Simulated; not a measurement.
# Simulated STM of Mo(110)-(rectangular two-atom cell)-Sb, longbridge site, part 3 of 4

Wanted: filled- and empty-state images of Mo(110)-(rectangular two-atom cell)-Sb, longbridge site.

Plane-wave DFT, PBE, built-in PAW (the session's first sound run).

So far, work function, upper face (eV): step 2 (relaxation) 4.70; step 3 (band densities for the images) 4.70.

## 4. Another functional: hamiltonian.xc = "r2scan"

This step: plane-wave DFT, r2SCAN, built-in PAW; Tersoff-Hamann images, but for the change named below.

The geometry is kept and the functional is r2SCAN; other changes against the main runs: but for the change named below files and cutoff 420 → 500.

The input, input.yaml:

```yaml
crystal:
  lattice:
    - [4.4547727215, 0.0, 0.0]
    - [0.0, 3.15, 0.0]
    - [0.0, 0.0, 26.2213855392]
  atoms:
    - { symbol: Mo, position: [0.0, 0.0, 0.3241628856] }
    - { symbol: Mo, position: [0.5, 0.5, 0.3241628856] }
    - { symbol: Mo, position: [0.0, 0.5, 0.4091082962] }
    - { symbol: Mo, position: [0.5, 0.0, 0.4091082962] }
    - { symbol: Mo, position: [0.0, 0.0, 0.4936090602] }
    - { symbol: Mo, position: [0.5, 0.5, 0.4953563208] }
    - { symbol: Mo, position: [0.0, 0.5, 0.5767211046] }
    - { symbol: Mo, position: [0.5, 0.0, 0.5811731619] }
    - { symbol: Sb, position: [0.0, 0.0, 0.6640223354] }
kpoints:
  mp_grid: { grid: [14, 20, 1] }
hamiltonian:
  xc: r2scan
scf:
  occupations: { method: fermi_dirac, width: 0.05 }
  convergence: { dr2_threshold: 1.0e-09 }
  n_extra_bands: 20
efield:
  axis: 3
  dipole_correction: true
  ramp_position: 0.97
  ramp_width: 0.06
output:
  band_densities: [{ e_range: [-0.7, 0] }, { e_range: [0, 0.7] }]
  write_potential: true
  write_density: true
  volumetric_format: npy
```

The run is started by

```console
dft run input.yaml --threads 4 --pin off --max-ram 6144MiB --backend cpu --events-out ev --progress --plain --runs-dir out
```

Numbers of over 12 decimals in the logs are rounded to 6 here.

The log of the run:

```text
[...]
Crystal: 9 atoms, lattice volume = 367.952 Å³
Basis set: ecut = 500 eV, 9253 PW (Γ), exchange–correlation on 144×96×768 points (64 copies of the dense FFT grid, shifted against one another)
Bands: 84, of which v1, the nominal top of the filled ones, is band 64 counted from 1 (63 counted from 0)
Symmetry: 4 space group operations
[...]
k-points: 88 of 280
[...]
SCF iter   1: F=—  HF=-46236.583628 eV  |F-HF|=—  |Δ(HF+E_count)|=         —  Δρ=9.61e-3  dr2=5.54e0  dr2_τ=1.77e-1  ethr=1.77e-3  p=0.093 e·Å  D=4.55e-2 V/Å  ΔV_dip=-1.19 eV  dr2_dipole=3.33e0  V_vac-E_F(+/−)=3.69/4.88 eV  ⟨swp⟩=8.3  Hψ=34367  notcnv=0  defer=143
[...]
SCF iter  13: F=-46236.399779 eV  HF=-46236.399779 eV  |F-HF|=5.82e-11  |Δ(HF+E_count)|=   2.77e-9  Δρ=3.22e-7  dr2=8.06e-10  dr2_τ=1.52e-10  ethr=1.00e-12  p=-0.017 e·Å  D=-8.41e-3 V/Å  ΔV_dip=0.22 eV  dr2_dipole=9.70e-13  V_vac-E_F(+/−)=4.90/4.68 eV  ⟨swp⟩=12.8  Hψ=26469  notcnv=0
SCF 1 converged in 13 iterations: F = -46236.399779 eV  dr2 = 8.06e-10
[...]
SCF converged after 13 iterations
Free energy (F): -46236.399779 eV
[...]
Internal energy: -46236.357665 eV  (E = F + TS)
E sigma→0 (E₀):  -46236.378722 eV
Entropy (-TS):   -0.042114 eV (-4.679 meV/atom)
Fermi energy:    5.182984 eV
Dipole field:    D = -0.008408 V/Å  (p = -0.017098 e·Å, saw-weighted, corrected)
Work function:   Φ+ = 4.9041 eV   Φ− = 4.6836 eV
[...]
--- Band table (eV; the first three rows and the last of 88) ---
  k-point 0: bands = [... 60 lower, 4.5692, 5.5304, 5.5802, 5.8149, 5.9153, 6.3246, 6.5084, 6.5461, ... 16 higher]
  k-point 1: bands = [... 60 lower, 4.4967, 5.2317, 5.7036, 5.7557, 6.0915, 6.3486, 6.4661, 6.5613, ... 16 higher]
  k-point 2: bands = [... 60 lower, 4.4808, 4.8125, 5.5314, 5.8918, 6.2079, 6.3429, 6.4270, 6.5632, ... 16 higher]
  k-point 87: bands = [... 60 lower, 5.2306, 6.0048, 6.3657, 6.5440, 6.7597, 6.8074, 6.8343, 6.8586, ... 16 higher]
--- Band densities, each state counted as filled ---
  window                                       electrons  max residual (eV)  cut levels
  e_range: [-0.7, 0]                            4.257143             4.4e-6           0
  e_range: [0, 0.7]                             5.200000             3.4e-4           0
```

Wall time 2.6 min (4 threads of Intel Xeon Platinum 8375C at 2.90GHz (Ice Lake), shared host); peak memory 4.1 GiB; 10 min of CPU time.

Numbers from this step:

```yaml
energy_at_zero_smearing: -46236.3787 eV
work_function_upper_face: 4.904 eV
work_function_lower_face: 4.684 eV
dipole_along_the_normal: -0.01710 e·Å
decay_constant_at_minus_0p7_v: 1.336 Å⁻¹
decay_constant_at_plus_0p7_v: 1.210 Å⁻¹
step_between_the_vacuum_levels: 0.2205 eV
```

Tip height over the top atom over a1 and a2. Constant current at the density 2.135e-05 e/Å^3, sample bias -0.7 V.

Values in Å, 12 rows by 16 columns, each cell a mean:
```
3.75 3.74 3.70 3.64 3.56 3.46 3.34 3.23 3.19 3.24 3.35 3.47 3.57 3.65 3.71 3.74
3.73 3.72 3.68 3.62 3.54 3.43 3.31 3.21 3.16 3.22 3.33 3.44 3.55 3.63 3.69 3.72
3.69 3.68 3.64 3.58 3.49 3.39 3.27 3.16 3.11 3.17 3.28 3.40 3.50 3.59 3.64 3.68
3.64 3.63 3.59 3.52 3.44 3.33 3.21 3.10 3.05 3.11 3.22 3.34 3.45 3.53 3.59 3.63
3.59 3.58 3.54 3.47 3.38 3.27 3.15 3.04 2.99 3.05 3.16 3.29 3.39 3.48 3.54 3.58
3.56 3.55 3.51 3.44 3.35 3.24 3.12 3.00 2.96 3.01 3.13 3.25 3.36 3.45 3.51 3.55
3.57 3.56 3.52 3.45 3.36 3.25 3.13 3.02 2.97 3.03 3.14 3.27 3.37 3.46 3.52 3.56
3.61 3.60 3.56 3.50 3.41 3.30 3.18 3.07 3.02 3.08 3.19 3.31 3.42 3.50 3.57 3.60
3.67 3.65 3.61 3.55 3.47 3.36 3.24 3.13 3.08 3.14 3.25 3.37 3.48 3.56 3.62 3.65
3.71 3.70 3.66 3.60 3.52 3.41 3.29 3.18 3.14 3.19 3.31 3.42 3.53 3.61 3.67 3.70
3.74 3.73 3.69 3.64 3.55 3.45 3.33 3.22 3.18 3.23 3.34 3.46 3.56 3.64 3.70 3.73
3.76 3.75 3.71 3.65 3.57 3.46 3.35 3.24 3.19 3.25 3.36 3.48 3.58 3.66 3.71 3.75
```
Columns: a1 from 0 to 0.944; rows upwards: a2 from 0 to 0.958.

Tip height over the top atom over a1 and a2. Constant current at the density 1.118e-05 e/Å^3, sample bias +0.7 V.

Values in Å, 12 rows by 16 columns, each cell a mean:
```
3.65 3.64 3.62 3.58 3.52 3.47 3.41 3.36 3.35 3.37 3.41 3.47 3.53 3.58 3.62 3.64
3.64 3.63 3.60 3.57 3.51 3.45 3.40 3.35 3.34 3.36 3.40 3.46 3.52 3.57 3.61 3.63
3.62 3.61 3.59 3.55 3.50 3.44 3.38 3.34 3.32 3.34 3.39 3.44 3.50 3.55 3.59 3.62
3.60 3.59 3.57 3.53 3.48 3.42 3.36 3.32 3.30 3.32 3.37 3.42 3.48 3.53 3.57 3.60
3.59 3.58 3.55 3.51 3.46 3.40 3.35 3.30 3.29 3.31 3.35 3.41 3.47 3.52 3.56 3.58
3.58 3.57 3.54 3.50 3.45 3.39 3.34 3.30 3.28 3.30 3.34 3.40 3.46 3.51 3.55 3.57
3.58 3.57 3.55 3.51 3.46 3.40 3.34 3.30 3.28 3.30 3.35 3.40 3.46 3.51 3.55 3.57
3.60 3.59 3.56 3.52 3.47 3.41 3.35 3.31 3.30 3.32 3.36 3.42 3.47 3.52 3.56 3.59
3.61 3.60 3.58 3.54 3.49 3.43 3.37 3.33 3.31 3.33 3.38 3.43 3.49 3.54 3.58 3.61
3.63 3.62 3.60 3.56 3.51 3.45 3.39 3.35 3.33 3.35 3.39 3.45 3.51 3.56 3.60 3.62
3.65 3.64 3.61 3.57 3.52 3.46 3.40 3.36 3.34 3.36 3.41 3.47 3.53 3.58 3.61 3.64
3.65 3.64 3.62 3.58 3.53 3.47 3.41 3.36 3.35 3.37 3.41 3.47 3.53 3.58 3.62 3.65
```
Columns: a1 from 0 to 0.944; rows upwards: a2 from 0 to 0.958.

The work function comes to 4.90 eV, +0.21 eV from the first level.

## 5. Another functional: hamiltonian.xc = "lda"

This step: plane-wave DFT, LDA, built-in PAW; Tersoff-Hamann images, but for the change named below.

The geometry is kept and the functional is LDA; other changes against the main runs: but for the change named below files.

Edit input.yaml of step 4 so:

```diff
@@ -18,3 +18,3 @@
 hamiltonian:
-  xc: r2scan
+  xc: lda
 scf:
```

The log of the run:

```text
[...]
Crystal: 9 atoms, lattice volume = 367.952 Å³
Basis set: ecut = 420 eV, 7203 PW (Γ)
Bands: 84, of which v1, the nominal top of the filled ones, is band 64 counted from 1 (63 counted from 0)
Symmetry: 4 space group operations
[...]
k-points: 88 of 280
[...]
SCF iter   1: F=—  HF=-45074.759362 eV  |F-HF|=—  |Δ(HF+E_count)|=         —  Δρ=8.21e-3  dr2=5.56e0  ethr=1.77e-3  p=0.093 e·Å  D=4.55e-2 V/Å  ΔV_dip=-1.19 eV  dr2_dipole=3.31e0  V_vac-E_F(+/−)=3.99/5.18 eV  ⟨swp⟩=8.5  Hψ=34304  notcnv=0  defer=132
[...]
SCF iter  12: F=-45074.582560 eV  HF=-45074.582560 eV  |F-HF|=1.60e-10  |Δ(HF+E_count)|=  5.82e-11  Δρ=2.11e-7  dr2=2.94e-10  ethr=1.00e-12  p=-0.001 e·Å  D=-4.46e-4 V/Å  ΔV_dip=0.01 eV  dr2_dipole=1.09e-11  V_vac-E_F(+/−)=4.94/4.93 eV  ⟨swp⟩=13.1  Hψ=24706  notcnv=0
SCF 1 converged in 12 iterations: F = -45074.582560 eV  dr2 = 2.94e-10
[...]
SCF converged after 12 iterations
Free energy (F): -45074.582560 eV
[...]
Internal energy: -45074.531507 eV  (E = F + TS)
E sigma→0 (E₀):  -45074.557034 eV
Entropy (-TS):   -0.051053 eV (-5.673 meV/atom)
Fermi energy:    5.006322 eV
Dipole field:    D = -0.000443 V/Å  (p = -0.000901 e·Å, saw-weighted, corrected)
Work function:   Φ+ = 4.9385 eV   Φ− = 4.9269 eV
[...]
--- Band table (eV; the first three rows and the last of 88) ---
  k-point 0: bands = [... 60 lower, 4.4567, 5.3402, 5.3450, 5.6098, 5.7461, 6.0426, 6.1588, 6.1968, ... 16 higher]
  k-point 1: bands = [... 60 lower, 4.3911, 5.0360, 5.5025, 5.5926, 5.8629, 6.0835, 6.1414, 6.1974, ... 16 higher]
  k-point 2: bands = [... 60 lower, 4.3457, 4.6453, 5.4149, 5.6683, 5.9631, 6.0597, 6.1885, 6.2263, ... 16 higher]
  k-point 87: bands = [... 60 lower, 5.0976, 5.7874, 6.1436, 6.3570, 6.4202, 6.4372, 6.4840, 6.5537, ... 16 higher]
--- Band densities, each state counted as filled ---
  window                                       electrons  max residual (eV)  cut levels
  e_range: [-0.7, 0]                            4.650000             4.3e-6           0
  e_range: [0, 0.7]                             6.192857             4.4e-4           0
```

Wall time 80 s (4 threads); peak memory 2.9 GiB; 5.3 min of CPU time.

This step gave:

- energy at zero smearing: -45074.5570 eV
- work function, upper face: 4.939 eV
- dipole along the normal: -9.01e-4 e·Å
- decay constant at -0.7 V: 1.305 Å⁻¹
- decay constant at +0.7 V: 1.191 Å⁻¹

Tip height over the top atom over a1 and a2. Constant current at the density 2.737e-05 e/Å^3, sample bias -0.7 V.

Ten even steps from '_' (2.98 Å) to '@' (3.75 Å):
```
@@@@@@@@@@%%%%####**++++==----::----==++++**####%%%%@@@@@@@@
@@@@@@@@@@%%%%####**++====--::::::--====++**####%%%%@@@@@@@@
@@@@@@@@@@%%%%####**++==----::::::----==++**####%%%%@@@@@@@@
@@@@@@@@%%%%%%##****++==----::::::----==++****##%%%%%%@@@@@@
@@@@@@%%%%%%####**++++==--::::::::::--==++++**####%%%%%%@@@@
@@@@%%%%%%####****++==----::......::----==++****####%%%%%%@@
%%%%%%%%%%####**++++==--::::......::::--==++++**####%%%%%%%%
%%%%%%%%####****++====--::....__....::--====++****####%%%%%%
%%%%########**++++==--::::..______..::::--==++++**########%%
##########****++++==--::..__________..::--==++++****########
##########****++====--::..__________..::--====++****########
########******++====--::..__________..::--====++******######
##########****++====--::..__________..::--====++****########
##########****++++==--::..__________..::--==++++****########
%%%%########**++++==--::::..______..::::--==++++**########%%
%%%%%%%%####****++====--::....__....::--====++****####%%%%%%
%%%%%%%%%%####**++++==--::::......::::--==++++**####%%%%%%%%
@@@@%%%%%%####****++==----::......::----==++****####%%%%%%@@
@@@@@@%%%%%%####**++++==--::::::::::--==++++**####%%%%%%@@@@
@@@@@@@@%%%%%%##****++==----::::::----==++****##%%%%%%@@@@@@
@@@@@@@@@@%%%%####**++==----::::::----==++**####%%%%@@@@@@@@
@@@@@@@@@@%%%%####**++====--::::::--====++**####%%%%@@@@@@@@
@@@@@@@@@@%%%%####**++++==----::----==++++**####%%%%@@@@@@@@
@@@@@@@@@@%%%%####**++++==----::----==++++**####%%%%@@@@@@@@
```
Columns: a1 from 0 to 0.967; rows upwards: a2 from 0 to 0.958.

Tip height over the top atom over a1 and a2. Constant current at the density 2.013e-05 e/Å^3, sample bias +0.7 V.

Values in Å, 12 rows by 16 columns, each cell a mean:
```
3.65 3.64 3.61 3.56 3.51 3.45 3.39 3.35 3.34 3.37 3.42 3.48 3.53 3.59 3.62 3.64
3.64 3.63 3.60 3.55 3.50 3.44 3.38 3.34 3.33 3.36 3.41 3.47 3.53 3.58 3.61 3.63
3.63 3.61 3.58 3.54 3.49 3.42 3.37 3.33 3.32 3.34 3.39 3.45 3.51 3.56 3.60 3.62
3.61 3.60 3.57 3.52 3.47 3.41 3.35 3.31 3.30 3.33 3.38 3.44 3.50 3.55 3.58 3.61
3.60 3.59 3.56 3.51 3.46 3.39 3.34 3.30 3.29 3.31 3.36 3.42 3.48 3.53 3.57 3.59
3.59 3.58 3.55 3.50 3.45 3.39 3.33 3.29 3.28 3.30 3.35 3.42 3.48 3.53 3.56 3.59
3.59 3.58 3.55 3.51 3.45 3.39 3.33 3.29 3.28 3.31 3.36 3.42 3.48 3.53 3.57 3.59
3.60 3.59 3.56 3.52 3.46 3.40 3.34 3.30 3.29 3.32 3.37 3.43 3.49 3.54 3.58 3.60
3.62 3.61 3.58 3.53 3.48 3.42 3.36 3.32 3.31 3.33 3.38 3.44 3.50 3.55 3.59 3.61
3.63 3.62 3.59 3.55 3.49 3.43 3.37 3.33 3.32 3.35 3.40 3.46 3.52 3.57 3.61 3.63
3.64 3.63 3.60 3.56 3.50 3.44 3.39 3.35 3.34 3.36 3.41 3.47 3.53 3.58 3.62 3.64
3.65 3.64 3.61 3.57 3.51 3.45 3.39 3.35 3.34 3.37 3.42 3.48 3.54 3.59 3.62 3.65
```
Columns: a1 from 0 to 0.967; rows upwards: a2 from 0 to 0.958.

The work function comes to 4.94 eV, +0.24 eV from the first level.

## 6. A changed input

This step: plane-wave DFT, PBE, built-in PAW; Tersoff-Hamann images.

A run with a changed input: it repeats the earlier run that gave the images with kpoints.mp_grid.grid from [14, 20, 1] to [4, 5, 1]; its output block differs too.

Edit input.yaml of step 5 so:

```diff
@@ -16,5 +16,5 @@
 kpoints:
-  mp_grid: { grid: [14, 20, 1] }
+  mp_grid: { grid: [4, 5, 1] }
 hamiltonian:
-  xc: lda
+  xc: pbe
 scf:
```

The log of the run:

```text
[...]
Crystal: 9 atoms, lattice volume = 367.952 Å³
Basis set: ecut = 420 eV, 7203 PW (Γ)
Bands: 84, of which v1, the nominal top of the filled ones, is band 64 counted from 1 (63 counted from 0)
Symmetry: 4 space group operations
[...]
k-points: 9 of 20
[...]
SCF iter   1: F=—  HF=-46129.484045 eV  |F-HF|=—  |Δ(HF+E_count)|=         —  Δρ=7.31e-3  dr2=5.34e0  ethr=1.77e-3  p=0.093 e·Å  D=4.55e-2 V/Å  ΔV_dip=-1.19 eV  dr2_dipole=3.09e0  V_vac-E_F(+/−)=3.71/4.91 eV  ⟨swp⟩=8.1  Hψ=3378  notcnv=0  defer=12
[...]
SCF iter  14: F=-46129.306888 eV  HF=-46129.306888 eV  |F-HF|=1.46e-11  |Δ(HF+E_count)|=  7.28e-10  Δρ=1.28e-7  dr2=9.26e-11  ethr=1.00e-12  p=-0.011 e·Å  D=-5.55e-3 V/Å  ΔV_dip=0.15 eV  dr2_dipole=2.61e-15  V_vac-E_F(+/−)=4.73/4.59 eV  ⟨swp⟩=12.6  Hψ=2201  notcnv=0
SCF 1 converged in 14 iterations: F = -46129.306888 eV  dr2 = 9.26e-11
[...]
SCF converged after 14 iterations
Free energy (F): -46129.306888 eV
[...]
Internal energy: -46129.252995 eV  (E = F + TS)
E sigma→0 (E₀):  -46129.279941 eV
Entropy (-TS):   -0.053893 eV (-5.988 meV/atom)
Fermi energy:    5.292984 eV
Dipole field:    D = -0.005554 V/Å  (p = -0.011295 e·Å, saw-weighted, corrected)
Work function:   Φ+ = 4.7310 eV   Φ− = 4.5854 eV
[...]
--- Band table (eV; the first three rows and the last of 9) ---
  k-point 0: bands = [... 60 lower, 4.7249, 5.6059, 5.6175, 5.8633, 5.9957, 6.3151, 6.4392, 6.4752, ... 16 higher]
  k-point 1: bands = [... 60 lower, 4.5014, 4.7688, 5.2126, 5.4452, 5.8952, 6.1198, 6.4367, 6.6826, ... 16 higher]
  k-point 2: bands = [... 60 lower, 3.9222, 4.1741, 4.5164, 4.6657, 4.7816, 5.6105, 5.6175, 5.8006, ... 16 higher]
  k-point 8: bands = [... 60 lower, 4.9177, 5.4910, 5.8071, 6.0599, 6.5290, 6.5465, 6.5918, 6.7643, ... 16 higher]
--- Band densities, each state counted as filled ---
  window                                       electrons  max residual (eV)  cut levels
  e_range: [-0.7, 0]                            4.600000             2.5e-6           0
  e_range: [0, 0.7]                             6.600000             3.1e-4           0
```

The job ended after 8.9 s (4 threads; peak memory 1.1 GiB).

```tsv
quantity	this run	earlier run	difference
work function, upper face (eV)	4.731	4.698	0.033
work function, lower face (eV)	4.585	4.633	-0.047
dipole along the normal (e·Å)	-0.01129	-0.005055	-0.0062
decay constant at -0.7 V (Å⁻¹)	1.259	1.269	-0.010
corrugation at -0.7 V, setpoint from 3.5 Å (Å)	0.7882	0.8015	-0.013
decay constant at +0.7 V (Å⁻¹)	1.155	1.153	0.0021
corrugation at +0.7 V, setpoint from 3.5 Å (Å)	0.2966	0.4112	-0.11
```

What moves beyond 0.01 in its unit (for the dipole 0.5 % and 5e-5 e·Å, for corrugations under 0.1 Å a tenth of their size): dipole along the normal (-0.00624 e·Å), corrugation at +0.7 V, setpoint from 3.5 Å (-0.115 Å), work function, lower face (-0.0474 eV), work function, upper face (+0.033 eV) and corrugation at -0.7 V, setpoint from 3.5 Å (-0.0133 Å), among others.

The change shows in the results, which are not taken further.

(Continued in part 4 of 4.)

[Logs are printed without paths, hosts, clocks, repeated set-up lines and the standing remarks that a program may print on its own settings, such as how far it seeks lower states.]

[Hosts, paths, dates, database ids (printed as entryN), source tags and the programs' standing remarks are cut or masked in the printed files.]
